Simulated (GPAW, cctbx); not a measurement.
## What do these deviations say about the bonding?

AlN, Fm-3m (no. 225), a = 4.0788 Å, b = 4.0788 Å, c = 4.0788 Å, α = 90.00°, β = 90.00°, γ = 90.00°.

| atom | mult. | x | y | z |
| --- | --- | --- | --- | --- |
| Al1 | 4 | 0 | 0 | 0 |
| N1 | 4 | 1/2 | 0 | 0 |

The structure was built from the rock-salt structure type, with a starting volume within about 10 % of a database entry's, and then relaxed; it need not be the stable form.

Absolute values of the static structure factors of the conventional cell from DFT (PBE, GPAW) against free spherical atoms, in electrons:

```
hkl  d (Å)  free atoms  crystal
111  2.355       18.50    16.97
020  2.039       49.60    50.51
022  1.442       40.44    40.35
131  1.230       17.23    17.51
222  1.177       34.96    34.73
040  1.020       31.03    31.19
133  0.936       13.91    14.01
042  0.912       28.01    28.02
```

**Question.** Which way does charge move, and which reflections show it best?

Project each element's phase sum on the total phase. |F| rises if density moves to atoms that scatter in phase and falls if it moves to atoms that scatter against it; the rule is for low angles, since changes of shape take over beyond. Where all elements are in phase the terms compete, and the compactness of the donor's and the acceptor's density matters too.

| hkl | Al in phase | N in phase | change (e) | (%) |
| --- | --- | --- | --- | --- |
| 111 | +4.0 | -4.0 | -1.53 | -8.2 |
| 020 | +4.0 | +4.0 | +0.92 | +1.9 |
| 022 | +4.0 | +4.0 | -0.10 | -0.2 |
| 131 | +4.0 | -4.0 | +0.28 | +1.6 |
| 222 | +4.0 | +4.0 | -0.23 | -0.7 |
| 040 | +4.0 | +4.0 | +0.16 | +0.5 |
| 133 | +4.0 | -4.0 | +0.10 | +0.7 |
| 042 | +4.0 | +4.0 | +0.01 | 0.0 |

Low-angle reflections that set elements apart and change by more than 0.05 e: 111. The sign fits a gain of density on N and a loss on Al. The best witness is 111, -8.2 %, where N enters with -4.0. The real-space density agrees: Voronoi charges Al +0.46, N -0.46 e. The shortest bond, Al–N, has Δρ = +0.08 e/Å³ at its midpoint, on a slope that rises towards one atom.

Run times and hardware (AlN), on shared hosts:

| program | run | level | atoms | k-mesh | cutoff | hardware | wall time |
| --- | --- | --- | --- | --- | --- | --- | --- |
| GPAW | relaxation | PBE | 2 | 6×6×6 | 900 eV | 4 MPI ranks of Arm Neoverse V1 | 6.4 s |
| GPAW | SCF and density | PBE | 2 | 8×8×8 | 550 eV | 4 MPI ranks of Arm Neoverse V1 | 4.2 s |
| cctbx | structure factors | – | – | – | – | 1 thread of Arm Neoverse V1 | 0.28 s |

Each time is that of one step. Some steps read the files of earlier runs, which need not all be listed here.

[Outputs are excerpts: Python notices, other lines and further rows are left out; steps that failed or that the build refused (PBEsol, TPSS) are not shown.]

[Logs are printed without paths, hosts, clocks, repeated set-up lines and the standing remarks that a program may print on its own settings, such as how far it seeks lower states.]
